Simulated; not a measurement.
# 3-layer 1T-ZnBr2 (AA) in a perpendicular field, part 3 of 3

Wanted: the out-of-plane response of the 3-layer 1T-ZnBr2 (AA). A positive field points along +c.

Plane-wave DFT, PBE-D3(BJ), built-in PAW (set soft_1); PAW set soft_1.

So far. Step 6 (Single point, field 0.2 V/Å): The dipole is 0.185 e·Å, and the gap 2.816 eV.

**7. Atoms held, field 0.3 V/Å**

Contents of input.yaml:

```yaml
crystal:
  lattice:
    - [3.7441359121, 0.0, 0.0]
    - [-1.872067956, 3.2425168151, 0.0]
    - [0.0, 0.0, 33.438629162]
  atoms:
    - { symbol: Br, position: [0.6666666667, 0.3333333333, 0.2691497895] }
    - { symbol: Zn, position: [0.0, 0.0, 0.3137757869] }
    - { symbol: Br, position: [0.3333333333, 0.6666666667, 0.3582462772] }
    - { symbol: Br, position: [0.6666666667, 0.3333333333, 0.4555478524] }
    - { symbol: Zn, position: [0.0, 0.0, 0.5] }
    - { symbol: Br, position: [0.3333333333, 0.6666666667, 0.5444521476] }
    - { symbol: Br, position: [0.6666666667, 0.3333333333, 0.6417537228] }
    - { symbol: Zn, position: [0.0, 0.0, 0.6862242131] }
    - { symbol: Br, position: [0.3333333333, 0.6666666667, 0.7308502105] }
kpoints:
  mp_grid: { grid: [18, 18, 1] }
  band_path:
    path: [[0, 0, 0], [0.5, 0, 0], [0.33333333, 0.33333333, 0], [0, 0, 0]]
    npoints: 16
hamiltonian:
  xc: pbe
  dispersion: d3bj
  pseudopotentials: { kind: paw, paw: { folder: soft_1 } }
scf:
  occupations: { method: fermi_dirac, width: 0.02585 }
  convergence: { dr2_threshold: 1.0e-10 }
efield:
  axis: 3
  dipole_correction: true
  ramp_position: 0.965
  ramp_width: 0.0701
  amplitude: 0.3
output:
  write_potential: true
  write_density: true
  volumetric_format: npy
```

Launch:

```console
$ dft run input.yaml --threads 4 --pin off --max-ram 8192MiB --backend cpu --events-out ev --progress --plain --runs-dir out
```

Numbers of over 12 decimals in the logs are rounded to 6 here.

The log of the run:

```text
[...]
Crystal: 9 atoms, lattice volume = 405.959 Å³
Basis set: ecut = 420 eV, 7947 PW (Γ)
Bands: 48, of which v1, the nominal top of the filled ones, is band 39 counted from 1 (38 counted from 0)
Symmetry: 6 space group operations
k-points: 37 of 324 (time reversal used)
[...]
k-point 0: bands = [... 35 lower, -0.8784, -0.8784, -0.5633, -0.5633, 2.0092, 2.7067, 3.3255, 3.9826, ... 5 higher]
  k-point 1: bands = [... 35 lower, -1.0355, -0.9333, -0.6645, -0.5547, 2.1502, 2.8271, 3.4200, 4.0861, ... 5 higher]
  k-point 2: bands = [... 35 lower, -1.1150, -1.0433, -0.9369, -0.5501, 2.4745, 3.0969, 3.6323, 4.2354, ... 5 higher]
  k-point 36: bands = [... 35 lower, -1.7223, -1.6668, -1.1711, -1.1001, 2.6673, 3.2083, 3.7667, 5.9179, ... 5 higher]
[key lines of the parts left out:]
SCF converged after 13 iterations
Free energy (F): -26665.832189 eV
Fermi energy:    0.711315 eV
Dipole field:    D = 0.123454 V/Å  (p = 0.276965 e·Å, saw-weighted, corrected)
```

Run time: 25 s. Hardware: 4 threads of Intel Xeon Platinum 8488C (Sapphire Rapids), shared host; peak memory 1.2 GiB.

The dipole is 0.277 e·Å, and the gap 2.484 eV.

**8. Response, atoms held**

This step: plane-wave DFT, PBE-D3(BJ), built-in PAW (set soft_1); response to a field along the normal, atoms held; PAW set soft_1.

The dipoles give the slope, and the difference of two potentials shows where the field is screened.

This step gave:

- equivalent conductor thickness p/(ε₀AE): 13.75 Å
- distance between the outer atoms: 15.44 Å

The dipole of the cell by applied field:

```
applied field (V/Å)  dipole of the cell (e·Å)
             -0.100                   -0.0923
              0.000                    1.2e-6
              0.100                    0.0923
              0.200                     0.185
              0.300                     0.277
```

Local field over the applied field, running mean. From the potentials at -0.1 and 0.1 V/Å; running mean over 2.8 Å. The local field over applied field by z:

z (Å), local field over applied field and a bar from the least value:
```
      4.5      0.999 ##############################
      5.0      0.997 ##############################
      5.5      0.990 ##############################
      6.0      0.969 #############################
      6.5      0.916 ###########################
      7.0      0.812 #######################
      7.5      0.668 ##################
      8.0      0.509 #############
      8.5      0.359 ########
      9.0      0.247 ####
      9.5      0.182 #
     10.0      0.151 
     10.5      0.141 
     11.0      0.152 
     11.5      0.183 #
     12.0      0.239 ###
     12.5      0.319 ######
     13.0      0.393 #########
     13.5      0.425 ##########
     14.0      0.413 #########
     14.5      0.354 #######
     15.0      0.271 #####
     15.5      0.202 ##
     16.0      0.161 #
     16.5      0.142 
     17.0      0.143 
     17.5      0.165 #
     18.0      0.209 ##
     18.5      0.281 #####
     19.0      0.364 ########
     19.5      0.416 ##########
     20.0      0.423 ##########
     20.5      0.386 #########
     21.0      0.309 ######
     21.5      0.231 ###
     22.0      0.178 #
     22.5      0.150 
     23.0      0.141 
     23.5      0.154 
     24.0      0.188 ##
     24.5      0.258 ####
     25.0      0.375 ########
     25.5      0.529 ##############
     26.0      0.687 ###################
     26.5      0.827 ########################
     27.0      0.925 ###########################
     27.5      0.973 #############################
     28.0      0.991 ##############################
     28.5      0.997 ##############################
     29.0      0.999 ##############################
```

Electrons, planar mean, per unit field. The induced electron density by z:

```
z (Å)  induced electron density (e/Å³ per V/Å)
  4.5                                   2.6e-6
  5.0                                   9.3e-6
  5.5                                   3.2e-5
  6.0                                   1.1e-4
  6.5                                   3.4e-4
  7.0                                   9.4e-4
  7.5                                  0.00227
  8.0                                  0.00360
  8.5                                  0.00210
  9.0                                   8.6e-4
  9.5                                  -3.1e-4
 10.0                                 -0.00147
 10.5                                   4.0e-5
 11.0                                  0.00149
 11.5                                   2.5e-4
 12.0                                  -8.6e-4
 12.5                                 -0.00213
 13.0                                 -0.00287
 13.5                                  -6.0e-4
 14.0                                  0.00211
 14.5                                  0.00286
 15.0                                  0.00120
 15.5                                   4.0e-4
 16.0                                 -0.00123
 16.5                                  -8.4e-4
 17.0                                  0.00102
 17.5                                  0.00107
 18.0                                  -5.3e-4
 18.5                                 -0.00136
 19.0                                 -0.00300
 19.5                                 -0.00182
 20.0                                   9.4e-4
 20.5                                  0.00302
 21.0                                  0.00190
 21.5                                   7.8e-4
 22.0                                  -4.8e-4
 22.5                                 -0.00141
 23.0                                   2.0e-4
 23.5                                  0.00151
 24.0                                   8.2e-5
 24.5                                  -9.2e-4
 25.0                                 -0.00239
 25.5                                 -0.00352
 26.0                                 -0.00206
 26.5                                  -8.4e-4
 27.0                                  -2.9e-4
 27.5                                  -9.3e-5
 28.0                                  -2.8e-5
 28.5                                  -7.9e-6
 29.0                                  -2.2e-6
```

The smaller of the gaps on the path and on the k-mesh, counted as 0 under 0.03 eV; in a wide-gap layer a fall can come from a state in the tilted vacuum. The gap by applied field:

```
applied field (V/Å)  gap (eV)
             -0.100      3.13
              0.000      3.31
              0.100      3.13
              0.200      2.82
              0.300      2.48
```

By hand: between -0.1 and 0.1 V/Å the dipole changes by 0.1846 e·Å, a slope of 0.9228 e·Å²/V. A perfect conductor of thickness t has p = ε₀AEt, so t = 180.95 × 0.9228 / 12.140 = 13.75 Å (e/ε₀ = 180.95 V·Å, A in Å²).

The induced dipole is that of a conductor 13.75 Å thick.

**9. What came out**

| Item | Value |
| --- | --- |
| gap without field | 3.31 eV |
| ionisation energy, upper face | 6.96 eV |
| electron affinity, upper face | 3.65 eV |
| equivalent conductor thickness, atoms held | 13.8 Å |

What this shows: The induced dipole equals that of a perfect conductor 13.75 Å thick, while the outer atoms lie 15.44 Å apart; an out-of-plane ε follows only once a thickness t is chosen, by 1 − 1/ε = 13.75 Å / t. The gap goes from 3.31 eV to 2.48 eV at 0.3 V/Å. In a field the lowest empty level of a wide-gap layer can be a state in the vacuum, whose place depends on the cell. With the field reversed the gap is 3.13 eV at -0.1 V/Å. Semilocal functionals give gaps that are too small, and excitons are not included. Spin-orbit coupling is left out.

[Logs are printed without paths, hosts, clocks, repeated set-up lines and the standing remarks that a program may print on its own settings, such as how far it seeks lower states.]

[Hosts, paths, dates, database ids (printed as entryN), source tags and the programs' standing remarks are cut or masked in the printed files.]

[Maps of the electrostatic potential energy from the program leave out the sawtooth potential of an applied field or a dipole correction, so their vacuum need not be flat; planar profiles and work functions include it.]
